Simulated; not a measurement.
# What other settings do to the phonons of TiTe2 monolayer (2H), part 2 of 2

Aim: a phonon run on TiTe2 monolayer (2H) at the usual settings, then tests of other inputs against it.

DFT LDA, scalar-relativistic, plane waves, PAW.

So far, highest frequency on the path or at a solved wavevector (cm⁻¹): step 3 (the dispersion) 286.

### 4. Test: field response on

The change under test: field response on. The response to a static field needs a gap. Against the base run the input also has no q mesh and a cap on SCF iterations.

input.yaml reads:

```yaml
crystal:
  lattice:
    - [3.6083783225, 0.0, 0.0]
    - [-1.8041891613, 3.1249472937, 0.0]
    - [0.0, 0.0, 31.0]
  atoms:
    - { symbol: Ti, position: [0.3333333333, 0.6666666667, 0.3225806452] }
    - { symbol: Te, position: [0.6666666667, 0.3333333333, 0.3800757933] }
    - { symbol: Te, position: [0.6666666667, 0.3333333333, 0.265085497] }
  periodic: [true, true, false]
kpoints:
  mp_grid: { grid: [15, 15, 1] }
hamiltonian:
  xc: lda
scf:
  occupations: { method: methfessel_paxton, width: 0.15 }
  max_iter: 70
output:
  eigenvalues: true
phonons:
  method: dfpt
  dielectric: true
```

Run with:

```console
$ dft run input.yaml --threads 8 --pin off --max-ram 14336MiB --backend cpu --events-out ev --progress --plain --runs-dir out
```

Numbers of over 12 decimals in the logs are rounded to 6 here.

The program printed:

```text
Warning: phonons.dielectric: true without phonons.rigid_motions: the static dielectric tensor ε⁰ will be withheld (ε∞, Z* and the rows of modes are given); for a crystal or a slab, whose only rigid motions are the translations, set phonons.rigid_motions: translations
Warning: crystal.symmetry: narrowed to the stabiliser of the run's FFT grids — unitary ops 12 → 6. A phonons.method: dfpt run fills in the rows of the dynamical matrix that it does not solve by its symmetry operations, which is exact only for operations that map its FFT grids onto themselves: filled in by any other, the frequencies could depend on the order in which like atoms are typed, or, by more than the grids' own error, on where the crystal sits among the grids' points. Excluded: 6 operations. The run can therefore solve more perturbations, solve them on more k-points, or both, and cost more. [rest of the remark cut]
Engine: dft, aarch64-unknown-linux-gnu
Pseudopotentials: kind: paw
Pseudopotential: Ti, paw, valence charge 12, recommended cutoff 420 eV (normal), Ti.paw
Pseudopotential: Te, paw, valence charge 16, recommended cutoff 420 eV (normal), Te.paw
Functional definition: SPW92
  exchange = slater_x
  correlation = pw_c
Crystal: 3 atoms, lattice volume = 349.556 Å³
Basis set: ecut = 420 eV, 6715 PW (Γ), exchange–correlation on 50×50×432 points (8 copies of the dense FFT grid, shifted against one another)
Bands: 27, of which v1, the nominal top of the filled ones, is band 22 counted from 1 (21 counted from 0)
Symmetry: 12 space group operations
k-points: 64 of 225 (irreducible under 2 space group operations, time reversal used)
Non-local potential: Ti, projectors of the file, l = 0: 3, l = 1: 2, l = 2: 3, l = 3: 1
Non-local potential: Te, projectors of the file, l = 0: 2, l = 1: 2, l = 2: 2, l = 3: 2
PAW form: soft (Blöchl's): semilocal exchange-correlation on the pseudo side does not see the compensation charge
PAW frozen core: Ti, regenerated for the run's functional, and the local potential with it (the file was generated under x = pbe(κ = 0.804, μ = 0.219515), c = pbe(β = 0.066725))
PAW frozen core: Te, regenerated for the run's functional, and the local potential with it (the file was generated under x = pbe(κ = 0.804, μ = 0.219515), c = pbe(β = 0.066725))
PAW one-centre angular grid: Ti, 590 points (default); XC on 64 Gauss nodes
PAW one-centre angular grid: Te, 590 points (default); XC on 64 Gauss nodes
Initial density: superposition of atomic densities (neutral atoms: chi_scale 0, normalization atom), corrected by the library's trained network
Initial wavefunctions: pseudopotential atomic-orbital guess
Functional: x = slater, c = lda
SCF iter   1: F=—  HF=-16106.310253 eV  |F-HF|=—  |Δ(HF+E_count)|=         —  Δρ=4.60e-3  dr2=1.59e-1  ethr=1.77e-3  ⟨swp⟩=12.5  Hψ=11366  notcnv=0
[...]
SCF iter   5: F=—  HF=-16106.290661 eV  |F-HF|=—  |Δ(HF+E_count)|=   8.36e-5  S|Δr|=    0.00e0  Δρ=7.87e-5  dr2=2.46e-5  ethr=9.41e-7  ⟨swp⟩=3.9  Hψ=3227  notcnv=0  defer=1
SCF iter   6: F=—  HF=-16106.290664 eV  |F-HF|=—  |Δ(HF+E_count)|=   2.80e-6  S|Δr|=    0.00e0  Δρ=2.01e-5  dr2=1.21e-6  ethr=5.58e-8  ⟨swp⟩=3.2  Hψ=3417  notcnv=0  defer=1
SCF iter   7: F=—  HF=-16106.290715 eV  |F-HF|=—  |Δ(HF+E_count)|=   5.06e-5  S|Δr|=    0.00e0  Δρ=6.64e-6  dr2=3.09e-7  ethr=2.75e-9  ⟨swp⟩=2.9  Hψ=3528  notcnv=0
SCF iter   8: F=—  HF=-16106.290715 eV  |F-HF|=—  |Δ(HF+E_count)|=   1.19e-7  S|Δr|=    0.00e0  Δρ=1.76e-6  dr2=9.44e-9  ethr=7.02e-10  ⟨swp⟩=3.8  Hψ=3854  notcnv=0
SCF iter   9: F=—  HF=-16106.290715 eV  |F-HF|=—  |Δ(HF+E_count)|=   2.02e-8  S|Δr|=    0.00e0  Δρ=4.00e-7  dr2=6.86e-10  ethr=2.15e-11  ⟨swp⟩=3.1  Hψ=3680  notcnv=0
SCF iter  10: F=-16106.290715 eV  HF=-16106.290715 eV  |F-HF|=6.40e-10  |Δ(HF+E_count)|=   1.91e-9  S|Δr|=    0.00e0  Δρ=6.07e-8  dr2=1.47e-11  ethr=1.00e-12  ⟨swp⟩=16.1  Hψ=13751  notcnv=0
SCF 1 converged in 10 iterations: F = -16106.290715 eV  dr2 = 1.47e-11
[...]
Step failed. What follows is not a result of the run: it is the report of the last solve that finished, which converged after 10 SCF iterations.
Free energy (F): -16106.290715 eV
Harris-Foulkes:  -16106.290715 eV  (|F-HF|=6.40e-10)
Internal energy: -16106.291019 eV  (E = F + TS)
E sigma→0 (E₀):  -16106.290791 eV
Entropy (-TS):   0.000304 eV (0.101 meV/atom)
Fermi energy:    -5.384846 eV
Step filling:    the computed levels leave a gap of 0.0000 eV = 0.0 smearing widths at the electron count; against every level under it full and every level over it empty, smearing changes F+E_penalty+E_count by -1.912 meV and its σ→0 estimate by -1.988 meV
--- Per-component energies (eV) ---
  E_band       = -1335.418796
  E_kinetic    = 638.330606
  E_local      = -94964.543150  (includes V_loc(G=0)·N_el)
  E_nonlocal   = -596.514536
  E_hartree    = 47428.903380
  E_xc         = -345.466072
  E_vxc        = -332.812624  (∫ρ·V_xc dr)
  E_paw        = -10019.748550  (= ΣΔE_a)
  E_vpaw       = -937.685520  (= ΣTr[D̂ρ^β])
  E_aug_tail   = -0.000355  (compensation charges beyond the density's cutoff)
  E_ewald      = 41751.064386
  E_core_change = 1.683273  (= ΣΔE_core)
  E_smearing   = 0.000304  (= −TS)
  E_closure    = -0.000000  (closes the sum)
  Σ components = -16106.290715   (vs F -16106.290715, Δ=0.00e0)
--- Band table (eV; the first three rows and the last of 64) ---
  k-point 0: bands = [... 18 lower, -6.0865, -6.0865, -5.2941, -5.2941, -4.7546, -2.2768, -2.2768, -2.1318, ... 1 higher]
  k-point 1: bands = [... 18 lower, -6.2596, -6.0611, -5.3772, -5.3771, -4.7629, -2.5123, -2.4391, -2.2449, ... 1 higher]
  k-point 2: bands = [... 18 lower, -6.7496, -5.9896, -5.6666, -5.5940, -4.8108, -2.9659, -2.8902, -2.5271, ... 1 higher]
  k-point 63: bands = [... 18 lower, -8.1785, -7.3576, -7.2847, -6.1338, -4.9009, -3.5257, -3.4032, -2.9410, ... 1 higher]
End of that report.
Error: Γ-DFPT ε∞ and Z* are undefined for a ground state with partly filled bands, as here, since free carriers in a crystal screen a static homogeneous field. In a gapped crystal the cause is smearing tails, as with the default Fermi–Dirac width of 0.1 eV at gaps under some 2 eV. If the crystal has a gap, set `scf.occupations.method: fixed`, or, in a phonon run without `phonons.dynamical_quadrupoles`, leave `phonons [...]
```

Wall time 12 s (8 threads of Arm Neoverse V1, shared host); peak memory 1.1 GiB.

The run ended with an error after its SCF cycle had converged; no result of it is taken.

The fault put into the input: a field response asked of a metal.

### 5. Test: a typed displacement of 0.01 Å

The change under test: a typed displacement of 0.01 Å. A short step drowns in force noise and a long one picks up anharmonic terms. Against the base run the input also has finite displacements, to which this key belongs, in place of linear response, in a 2×2×1 supercell and a 16×16×1 k mesh.

input.yaml, the sections that differ from step 4:

```yaml
kpoints:
  mp_grid: { grid: [16, 16, 1] }
scf:
  occupations: { method: methfessel_paxton, width: 0.15 }
phonons:
  method: fd
  supercell: [2, 2, 1]
  temperatures: { t_max: 1000, t_step: 50 }
  qpath:
    path:
      - [0.0, 0.0, 0.0]
      - [0.5, 0.0, 0.0]
      - [0.33333333, 0.33333333, 0.0]
      - [0.0, 0.0, 0.0]
    npoints: 10
  amplitude: 0.01
# crystal, hamiltonian, output: as in step 4
```

The program printed:

```text
Engine: dft, aarch64-unknown-linux-gnu
Pseudopotentials: kind: paw
Pseudopotential: Ti, paw, valence charge 12, recommended cutoff 420 eV (normal), Ti.paw
Pseudopotential: Te, paw, valence charge 16, recommended cutoff 420 eV (normal), Te.paw
Functional definition: SPW92
  exchange = slater_x
  correlation = pw_c
Crystal: 12 atoms, lattice volume = 1398.223 Å³
Basis set: ecut = 420 eV, 27223 PW (Γ)
Bands: 108, of which v1, the nominal top of the filled ones, is band 88 counted from 1 (87 counted from 0)
Symmetry: 48 space group operations
k-points: 10 of 64 (time reversal used)
Non-local potential: Ti, projectors of the file, l = 0: 3, l = 1: 2, l = 2: 3, l = 3: 1
Non-local potential: Te, projectors of the file, l = 0: 2, l = 1: 2, l = 2: 2, l = 3: 2
PAW form: soft (Blöchl's): semilocal exchange-correlation on the pseudo side does not see the compensation charge
PAW frozen core: Ti, regenerated for the run's functional, and the local potential with it (the file was generated under x = pbe(κ = 0.804, μ = 0.219515), c = pbe(β = 0.066725))
PAW frozen core: Te, regenerated for the run's functional, and the local potential with it (the file was generated under x = pbe(κ = 0.804, μ = 0.219515), c = pbe(β = 0.066725))
PAW one-centre angular grid: Ti, 590 points (default); XC on 64 Gauss nodes
PAW one-centre angular grid: Te, 590 points (default); XC on 64 Gauss nodes
Initial density: handed on by an earlier stage of this run
Initial wavefunctions: those handed on with the density
Functional: x = slater, c = lda
SCF iter   1: F=—  HF=-64425.163503 eV  |F-HF|=—  |Δ(HF+E_count)|=         —  Δρ=3.29e-8  dr2=2.30e-11  ethr=5.68e-12  ⟨swp⟩=3.4  Hψ=2774  notcnv=0
preconditioner: auto → LDOS  [metal: Δε(μ)=0.032 eV  Ē_g=6.376 eV  σ=0.150 eV  W_gap=0.18  n_scr=174 (ndim 8)  ℏωp=7.9 eV  f_vac=0.749  D(μ)=5.25/eV (n_scr^D=8)  β→1.0]
SCF iter   2: F=-64425.163503 eV  HF=-64425.163503 eV  |F-HF|=5.82e-11  |Δ(HF+E_count)|=  1.24e-10  S|Δr|=    0.00e0  Δρ=3.30e-8  dr2=3.32e-11  ethr=1.00e-12  ⟨swp⟩=5.4  Hψ=3611  notcnv=0
SCF 1 converged in 2 iterations: F = -64425.163503 eV  dr2 = 3.32e-11
[...]
phonons: the bands overlap, so this run is a metal and interpolates without the dipole-dipole term. If the crystal is really an insulator or semiconductor, its LO-TO splitting is missing
Symmetry: 2 space group operations
k-points: 21 of 64 (time reversal used)
[...]
SCF 2 converged in 9 iterations: F = -64425.163230 eV  dr2 = 1.83e-11
[...]
SCF 3 converged in 5 iterations: F = -64425.163229 eV  dr2 = 6.05e-11
[...]
```

Wall time 2.4 min (8 threads); peak memory 6.4 GiB.

The run was cut off at the time limit after its SCF cycle had converged; no result of it is taken.

The program's message: “Warning: RAYON”

### 6. Test: first element's mass doubled

The change under test: first element's mass doubled. Force constants stay, and frequencies scale with the masses. Against the base run the input also has a 2×2×1 q mesh and a 16×16×1 k mesh.

Changes to input.yaml since step 5:

```diff
@@ -19,4 +19,4 @@
 phonons:
-  method: fd
-  supercell: [2, 2, 1]
+  method: dfpt
+  qmesh: [2, 2, 1]
   temperatures: { t_max: 1000, t_step: 50 }
@@ -29,2 +29,2 @@
     npoints: 10
-  amplitude: 0.01
+  masses: [{ species: Ti, mass: 95.734 }]
```

The program printed:

```text
Warning: crystal.symmetry: narrowed to the stabiliser of the run's FFT grids — unitary ops 12 → 6. A phonons.method: dfpt run fills in the rows of the dynamical matrix that it does not solve by its symmetry operations, which is exact only for operations that map its FFT grids onto themselves: filled in by any other, the frequencies could depend on the order in which like atoms are typed, or, by more than the grids' own error, on where the crystal sits among the grids' points. Excluded: 6 operations. The run can therefore solve more perturbations, solve them on more k-points, or both, and cost more. [rest of the remark cut]
Engine: dft, aarch64-unknown-linux-gnu
Pseudopotentials: kind: paw
Pseudopotential: Ti, paw, valence charge 12, recommended cutoff 420 eV (normal), Ti.paw
Pseudopotential: Te, paw, valence charge 16, recommended cutoff 420 eV (normal), Te.paw
Functional definition: SPW92
  exchange = slater_x
  correlation = pw_c
Crystal: 3 atoms, lattice volume = 349.556 Å³
Basis set: ecut = 420 eV, 6715 PW (Γ), exchange–correlation on 50×50×432 points (8 copies of the dense FFT grid, shifted against one another)
Bands: 27, of which v1, the nominal top of the filled ones, is band 22 counted from 1 (21 counted from 0)
Symmetry: 12 space group operations
k-points: 30 of 256 (irreducible under 6 space group operations, time reversal used)
Non-local potential: Ti, projectors of the file, l = 0: 3, l = 1: 2, l = 2: 3, l = 3: 1
Non-local potential: Te, projectors of the file, l = 0: 2, l = 1: 2, l = 2: 2, l = 3: 2
PAW form: soft (Blöchl's): semilocal exchange-correlation on the pseudo side does not see the compensation charge
PAW frozen core: Ti, regenerated for the run's functional, and the local potential with it (the file was generated under x = pbe(κ = 0.804, μ = 0.219515), c = pbe(β = 0.066725))
PAW frozen core: Te, regenerated for the run's functional, and the local potential with it (the file was generated under x = pbe(κ = 0.804, μ = 0.219515), c = pbe(β = 0.066725))
PAW one-centre angular grid: Ti, 590 points (default); XC on 64 Gauss nodes
PAW one-centre angular grid: Te, 590 points (default); XC on 64 Gauss nodes
Initial density: superposition of atomic densities (neutral atoms: chi_scale 0, normalization atom), corrected by the library's trained network
Initial wavefunctions: pseudopotential atomic-orbital guess
Functional: x = slater, c = lda
SCF iter   1: F=—  HF=-16106.310511 eV  |F-HF|=—  |Δ(HF+E_count)|=         —  Δρ=4.61e-3  dr2=1.58e-1  ethr=1.77e-3  ⟨swp⟩=12.3  Hψ=5277  notcnv=0
preconditioner: auto → LDOS  [metal: Δε(μ)=0.008 eV  Ē_g=6.441 eV  σ=0.150 eV  W_gap=0.04  n_scr=18 (ndim 8)  ℏωp=7.9 eV  f_vac=0.753  D(μ)=1.23/eV (n_scr^D=6)  β→1.0]
SCF iter   2: F=—  HF=-16106.333368 eV  |F-HF|=—  |Δ(HF+E_count)|=   2.29e-2  S|Δr|=    0.00e0  Δρ=6.10e-3  dr2=4.60e-1  ethr=3.60e-4  ⟨swp⟩=3.1  Hψ=1668  notcnv=0  defer=1  recentre
SCF iter   3: F=—  HF=-16106.293252 eV  |F-HF|=—  |Δ(HF+E_count)|=   4.01e-2  S|Δr|=    0.00e0  Δρ=1.75e-3  dr2=2.72e-2  ethr=3.60e-4  ⟨swp⟩=2.9  Hψ=1286  notcnv=0  defer=1
SCF iter   4: F=—  HF=-16106.290871 eV  |F-HF|=—  |Δ(HF+E_count)|=   2.38e-3  S|Δr|=    0.00e0  Δρ=1.67e-4  dr2=3.06e-4  ethr=6.19e-5  ⟨swp⟩=2.8  Hψ=1199  notcnv=0  defer=1
SCF iter   5: F=—  HF=-16106.290813 eV  |F-HF|=—  |Δ(HF+E_count)|=   5.72e-5  S|Δr|=    0.00e0  Δρ=8.16e-5  dr2=3.28e-5  ethr=6.96e-7  ⟨swp⟩=4.2  Hψ=1670  notcnv=0  defer=1
SCF iter   6: F=—  HF=-16106.290812 eV  |F-HF|=—  |Δ(HF+E_count)|=   1.89e-6  S|Δr|=    0.00e0  Δρ=2.63e-5  dr2=1.96e-6  ethr=7.45e-8  ⟨swp⟩=3.1  Hψ=1527  notcnv=0  defer=1
SCF iter   7: F=—  HF=-16106.290863 eV  |F-HF|=—  |Δ(HF+E_count)|=   5.15e-5  S|Δr|=    0.00e0  Δρ=8.64e-6  dr2=3.97e-7  ethr=4.44e-9  ⟨swp⟩=3.2  Hψ=1686  notcnv=0
SCF iter   8: F=—  HF=-16106.290863 eV  |F-HF|=—  |Δ(HF+E_count)|=   1.94e-7  S|Δr|=    0.00e0  Δρ=1.91e-6  dr2=1.59e-8  ethr=9.02e-10  ⟨swp⟩=3.5  Hψ=1465  notcnv=0
SCF iter   9: F=—  HF=-16106.290863 eV  |F-HF|=—  |Δ(HF+E_count)|=   3.38e-8  S|Δr|=    0.00e0  Δρ=3.46e-7  dr2=3.13e-10  ethr=3.60e-11  ⟨swp⟩=3.2  Hψ=1532  notcnv=0
SCF iter  10: F=-16106.290863 eV  HF=-16106.290863 eV  |F-HF|=1.89e-10  |Δ(HF+E_count)|=   2.53e-9  S|Δr|=    0.00e0  Δρ=2.94e-8  dr2=4.59e-12  ethr=1.00e-12  ⟨swp⟩=12.2  Hψ=6641  notcnv=0
SCF 1 converged in 10 iterations: F = -16106.290863 eV  dr2 = 4.59e-12
[...]
phonons: the bands overlap, so this run is a metal and interpolates without the dipole-dipole term. If the crystal is really an insulator or semiconductor, its LO-TO splitting is missing
NSCF: frozen V_eff on 30 k-points
NSCF: frozen V_eff on 73 k-points
DFPT response loops at q = (0, 0, 0) (fractional): preconditioner auto → none (partly filled bands, converged f_vac=0.749); β = 0.50; Broyden in place of MSR1
NSCF: frozen V_eff on 146 k-points
DFPT response loops at q = (0, -0.5, 0) (fractional): mixed as the last ones told, above
```

Run time: 98 s. Hardware: 8 threads; peak memory 2.3 GiB.

The run was cut off at the time limit after its SCF cycle had converged; no result of it is taken.

The program's message: “Warning: rende”

### 7. Summary of results

```yaml
highest_optical_mode_at_the_zone_centre_no_lo_to_term_base: 260 cm⁻¹
lowest_optical_zone_centre_mode_base: 64.5 cm⁻¹
```

With field response on the run ended with an error: a field response asked of a metal. With a typed displacement of 0.01 Å the run was stopped at its time limit after 143 s, which says nothing on the setting. With first element's mass doubled the run was stopped at its time limit after 98 s, which says nothing on the setting. With no gap, or one that is small against the smearing, the frequencies hang on the k mesh and the smearing, most of all near Kohn anomalies. In a sheet or slab the interpolated bending branch near Γ is rough, since the rotational sum rule isn't imposed. A semilocal functional can close a gap that the real compound would have, so the metallic treatment may be an artefact of the level. Spin-orbit coupling is left out, which can matter for the heavy elements here. The starting cell was built on a prototype and not taken from a measurement. These are harmonic frequencies at zero temperature: anharmonic shifts, linewidths and thermal expansion are left out.

[Logs are printed without paths, hosts, clocks, repeated set-up lines and the standing remarks that a program may print on its own settings, such as how far it seeks lower states.]

[Hosts, paths, dates, database ids (printed as entryN), source tags and the programs' standing remarks are cut or masked in the printed files.]
